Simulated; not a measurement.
# Te2Mo monolayer (2H): optical mode 2 A1' against strain, fitted and tested on a withheld row

System: Te2Mo monolayer (2H), 1 Mo and 2 Te in the cell. From the study “Te2Mo monolayer (2H): modes against biaxial strain in the plane of the sheet”.

Method: DFT PBEsol, scalar-relativistic, plane waves, PAW; PAW set soft_1. Settings shared by all rows: cutoff 420 eV, 9×9×1 k-mesh. These are harmonic frequencies at zero temperature: anharmonic shifts, linewidths and thermal expansion are left out. Spin-orbit coupling is left out, which can matter for the heavy elements here. The starting cell was built on a prototype and not taken from a measurement. The PAW files were made for PBE; the program adapts parts of them to the functional of the run, but their partial waves stay those of PBE, an approximation that was not tested in this session. Only the zone centre was solved, so an instability at another wavevector cannot show here. In a sheet the LO-TO splitting vanishes at the zone centre, so no such term is missing here.

Optical modes are counted from below at rest and tracked from member to member by their patterns, and modes that stay within 0.3 cm⁻¹ of each other stand once; labels, where given, are those at rest; the cell is clamped and the atoms are relaxed.

Computed values, one withheld:

```csv
strain (%),optical mode 2 A1' (cm⁻¹)
-3,?
-2,173.69
-1,173.52
0,173.34
1,173.15
2,172.96
3,172.75
4,172.52
5,172.26
```

**Question.** What optical mode 2 A1' should the row at strain = -3 % hold? Fit a suitable law to the other rows.

**Law.** A mode that keeps its pattern shifts smoothly with strain, linearly at first; a cubic holds the slope and its change. In symbols, ω = c0 + c1 x + c2 x² + c3 x³, x in %, with optical mode 2 A1' in cm⁻¹.

**Fit.** Least squares on 8 rows gives c0 = 173.339, c1 = -0.17989, c2 = -0.0032035 and c3 = -7.8283e-4.

```csv
strain (%),computed,fit,computed − fit
-2,173.69,173.692,-0.002
-1,173.52,173.516,0.004
0,173.34,173.339,0.001
1,173.15,173.155,-0.005
2,172.96,172.960,0.000
3,172.75,172.749,0.001
4,172.52,172.518,0.002
5,172.26,172.262,-0.002
```

At zero strain the mode shifts by -0.18 cm⁻¹, or -0.104 %, for each percent of strain.

**Prediction.** At strain = -3 % the law predicts 173.871 cm⁻¹. The computed value is 173.83 cm⁻¹, 0.041 below the prediction (under 0.1 % of it). The row lies beyond the fitted rows, so this is an extrapolation. The miss is 16 times the rms residual of the fit, 0.003.

So the prediction fails: the law follows the fitted rows but not this one.

Measured cost of this study's runs, whether or not they are used above (PBEsol, Te2Mo, 3 atoms, k-mesh 9×9×1, cutoff 420 eV), all on 4 threads of Arm Neoverse V1, shared host:

| run | runs | wall time |
| --- | --- | --- |
| cell relaxation | 2 | 10 to 27 s each |
| DFPT phonons | 9 | 48 to 61 s each |
| relaxation of atoms | 8 | 15 to 19 s each |

[Logs are printed without paths, hosts, clocks, repeated set-up lines and the standing remarks that a program may print on its own settings, such as how far it seeks lower states.]

[Hosts, paths, dates, database ids (printed as entryN), source tags and the programs' standing remarks are cut or masked in the printed files.]
